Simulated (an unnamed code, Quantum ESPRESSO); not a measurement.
# KMgI3 (invented, perovskite type): band edges in two programs, part 2 of 5

How far can the band-edge numbers of KMgI3 (invented, perovskite type) be trusted? Compute them twice, with different programs.

Quantum ESPRESSO 7.5 and the unnamed code; DFT PBE, scalar-relativistic, plane waves, GBRV ultrasoft pseudopotentials (the session's first sound run).

So far, gap on the ground-state mesh (eV): step 2 (ground state, Quantum ESPRESSO) 1.19.

### 3. Bands over the whole zone, Quantum ESPRESSO

A mesh of 8×8×8 points at fixed density shows where the extrema lie and feeds the interpolation.

The input, nscf.in:

```
&CONTROL
  verbosity = 'high'
  calculation = 'nscf'
  prefix      = 'x'
  outdir      = './tmp'
  pseudo_dir  = './pseudo'
/
&SYSTEM
  nbnd = 31
  ibrav       = 0
  nat         = 5
  ntyp        = 3
  ecutwfc     = 45.0
  ecutrho     = 270.0
  occupations = 'fixed'
/
&ELECTRONS
  diago_full_acc = .true.
  diago_thr_init = 1.0d-9
  conv_thr         = 1.0d-12
  mixing_beta      = 0.7
  electron_maxstep = 100
/
ATOMIC_SPECIES
 K      39.0983  K.upf
 Mg     24.3050  Mg.upf
 I     126.9045  I.upf
CELL_PARAMETERS angstrom
     5.848614860    0.000000000    0.000000000
     0.000000000    5.848614860    0.000000000
     0.000000000    0.000000000    5.848614860
ATOMIC_POSITIONS crystal
 K      0.000000000   0.000000000   0.000000000
 Mg     0.500000000   0.500000000   0.500000000
 I      0.500000000   0.500000000   0.000000000
 I      0.500000000   0.000000000   0.500000000
 I      0.000000000   0.500000000   0.500000000
K_POINTS automatic
 8 8 8 0 0 0
```

The run is started by

```console
OMP_NUM_THREADS=1 mpirun -n 4 pw.x -nk 4 -in nscf.in > nscf.out
```

Log:

```text
[banner, memory and clock lines left out]
Program PWSCF v.7.5

     Atomic positions and unit cell read from directory:
     ./tmp/x.save/

     Message from routine setup:
     using ibrav=0 with symmetry is DISCOURAGED, use correct ibrav instead

     G-vector sticks info

     bravais-lattice index     =            0
     lattice parameter (alat)  =      11.0523  a.u.
     unit-cell volume          =    1350.0681 (a.u.)^3
     number of atoms/cell      =            5
     number of atomic types    =            3
     number of electrons       =        40.00
     number of Kohn-Sham states=           31
     kinetic-energy cutoff     =      45.0000  Ry
     charge density cutoff     =     270.0000  Ry
     Exchange-correlation= SLA  PW   PBE  PBE
                           (   1   4   3   4   0   0   0)

     celldm(1)=  11.052280  celldm(2)=   0.000000  celldm(3)=   0.000000
     celldm(4)=   0.000000  celldm(5)=   0.000000  celldm(6)=   0.000000

     crystal axes: (cart. coord. in units of alat)
               a(1) = (   1.000000   0.000000   0.000000 )
               a(2) = (   0.000000   1.000000   0.000000 )
               a(3) = (   0.000000   0.000000   1.000000 )

     reciprocal axes: (cart. coord. in units 2 pi/alat)
               b(1) = (  1.000000  0.000000  0.000000 )
               b(2) = (  0.000000  1.000000  0.000000 )
               b(3) = (  0.000000  0.000000  1.000000 )

     PseudoPot. # 1 for K  read from file:
     ./pseudo/K.upf
     Pseudo is Ultrasoft + core correction, Zval =  9.0
     Using radial grid of  841 points,  6 beta functions with:
                l(1) =   0
                l(2) =   0
                l(3) =   1
                l(4) =   1
                l(5) =   2
                l(6) =   2
     Q(r) pseudized with  6 coefficients,  rinner =    1.500   1.500   1.500
                                                       1.500   1.500

     PseudoPot. # 2 for Mg read from file:
     ./pseudo/Mg.upf
     Pseudo is Ultrasoft, Zval = 10.0
     Using radial grid of  821 points,  7 beta functions with:
                l(1) =   0
                l(2) =   0
                l(3) =   0
                l(4) =   1
                l(5) =   1
                l(6) =   2
                l(7) =   2
     Q(r) pseudized with  8 coefficients,  rinner =    1.200   1.200   1.200
                                                       1.200   1.200

     PseudoPot. # 3 for I  read from file:
     ./pseudo/I.upf
     Pseudo is Ultrasoft + core correction, Zval =  7.0
     Using radial grid of  893 points,  6 beta functions with:
                l(1) =   0
                l(2) =   0
                l(3) =   1
                l(4) =   1
                l(5) =   2
                l(6) =   2
     Q(r) pseudized with  8 coefficients,  rinner =    1.500   1.500   1.500
                                                       1.500   1.500

     atomic species   valence    mass     pseudopotential
     K                 9.00    39.09830     K ( 1.00)
     Mg               10.00    24.30500     Mg( 1.00)
     I                 7.00   126.90450     I ( 1.00)

     48 Sym. Ops., with inversion, found

   Cartesian axes

     site n.     atom                  positions (alat units)
         1        K      tau(   1) = (   0.0000000   0.0000000   0.0000000  )
         2        Mg     tau(   2) = (   0.5000000   0.5000000   0.5000000  )
         3        I      tau(   3) = (   0.5000000   0.5000000   0.0000000  )
         4        I      tau(   4) = (   0.5000000   0.0000000   0.5000000  )
         5        I      tau(   5) = (   0.0000000   0.5000000   0.5000000  )

   Crystallographic axes

     site n.     atom                  positions (cryst. coord.)
         1        K      tau(   1) = (  0.0000000  0.0000000  0.0000000  )
         2        Mg     tau(   2) = (  0.5000000  0.5000000  0.5000000  )
         3        I      tau(   3) = (  0.5000000  0.5000000  0.0000000  )
         4        I      tau(   4) = (  0.5000000  0.0000000  0.5000000  )
         5        I      tau(   5) = (  0.0000000  0.5000000  0.5000000  )

     number of k points=    35
                       cart. coord. in units 2pi/alat
        k(    1) = (   0.0000000   0.0000000   0.0000000), wk =   0.0039062
        k(    2) = (   0.0000000   0.0000000   0.1250000), wk =   0.0234375
        k(    3) = (   0.0000000   0.0000000   0.2500000), wk =   0.0234375
        k(    4) = (   0.0000000   0.0000000   0.3750000), wk =   0.0234375
        k(    5) = (   0.0000000   0.0000000  -0.5000000), wk =   0.0117188
        k(    6) = (   0.0000000   0.1250000   0.1250000), wk =   0.0468750
        [...]

                       cryst. coord.
        k(    1) = (   0.0000000   0.0000000   0.0000000), wk =   0.0039062
        k(    2) = (   0.0000000   0.0000000   0.1250000), wk =   0.0234375
        k(    3) = (   0.0000000   0.0000000   0.2500000), wk =   0.0234375
        k(    4) = (   0.0000000   0.0000000   0.3750000), wk =   0.0234375
        k(    5) = (   0.0000000   0.0000000  -0.5000000), wk =   0.0117188
        k(    6) = (   0.0000000   0.1250000   0.1250000), wk =   0.0468750
        [...]

     Dense  grid:   101073 G-vectors     FFT dimensions: (  60,  60,  60)

     Smooth grid:    54963 G-vectors     FFT dimensions: (  48,  48,  48)

     Check: negative core charge=   -0.000002

     The potential is recalculated from file :
     ./tmp/x.save/charge-density

     Starting wfcs are   25 randomized atomic wfcs +    6 random wfcs

     Band Structure Calculation
     Davidson diagonalization with overlap

     Computing kpt #:     1  of     9 on this pool

     Computing kpt #:     2  of     9 on this pool

     Computing kpt #:     3  of     9 on this pool

     Computing kpt #:     4  of     9 on this pool

     Computing kpt #:     5  of     9 on this pool

     Computing kpt #:     6  of     9 on this pool

     Computing kpt #:     7  of     9 on this pool

     Computing kpt #:     8  of     9 on this pool

     Computing kpt #:     9  of     9 on this pool

     ethr =  1.00E-09,  avg # of iterations = 67.9

     End of band structure calculation

          k = 0.0000 0.0000 0.0000 (  6931 PWs)   bands (ev):

   -73.4120 -40.1727 -40.1727 -40.1727 -27.2598 -10.7143 -10.7143 -10.7143
    -9.3211  -8.5381  -8.5381  -0.4450  -0.4450  -0.4450   1.7603   1.7603
     1.7603   2.0860   2.0860   2.0860   3.7632   5.9323   7.6422   7.6422
     7.7203   7.7203   7.7203  10.3464  10.3464  10.3464  11.7908

          k = 0.0000 0.0000 0.1250 (  6883 PWs)   bands (ev):

   -73.4120 -40.1727 -40.1727 -40.1727 -27.2598 -10.7160 -10.7142 -10.7142
    -9.2958  -8.5652  -8.5372  -0.4263  -0.4150  -0.4150   1.7171   1.7171
     1.7238   1.8554   2.0451   2.0451   4.0490   6.1228   7.7169   7.7757
     7.8122   7.8997   7.8997  10.1528  10.4165  10.4165  11.3179

          k = 0.0000 0.0000 0.2500 (  6896 PWs)   bands (ev):

   -73.4120 -40.1727 -40.1727 -40.1727 -27.2598 -10.7202 -10.7140 -10.7140
    -9.2251  -8.6402  -8.5350  -0.3656  -0.3354  -0.3354   1.4157   1.5769
     1.5769   1.6396   1.9829   1.9829   4.6883   6.6106   7.8877   7.9374
     8.2695   8.3817   8.3817   9.7135  10.1480  10.6296  10.6296

          k = 0.0000 0.0000 0.3750 (  6884 PWs)   bands (ev):

   -73.4120 -40.1727 -40.1727 -40.1727 -27.2598 -10.7243 -10.7138 -10.7138
    -9.1293  -8.7405  -8.5328  -0.2707  -0.2421  -0.2421   1.0292   1.4019
     1.4019   1.5601   1.9511   1.9511   5.4548   7.1810   7.8669   8.1827
     8.8412   9.0239   9.0239   9.2273   9.2421  10.1427  10.6115

     [... levels at further points cut ...]
          k =-0.5000-0.5000-0.5000 (  6872 PWs)   bands (ev):

   -73.4120 -40.1727 -40.1727 -40.1727 -27.2597 -10.7169 -10.7169 -10.7169
    -8.7816  -8.7816  -8.7816  -2.1627   0.2938   0.2938   0.2938   1.5932
     1.5932   2.5765   2.5765   2.5765   6.3655   6.9444   6.9444   6.9444
     9.1998   9.1998   9.1998   9.7111  10.1012  10.1012  11.0044

     highest occupied, lowest unoccupied level (ev):     2.5765    3.7632

     XML data file, pseudopotentials, collected wavefunctions
```

This step gave:

* gap on the band mesh: 1.187 eV

(Continued in part 3 of 5.)

[Launcher and loader lines and one remark on files are left out of these logs.]

[Logs are printed without paths, hosts, clocks, repeated set-up lines and the standing remarks that a program may print on its own settings, such as how far it seeks lower states.]

[Hosts, paths, dates, database ids (printed as entryN), source tags and the programs' standing remarks are cut or masked in the printed files.]
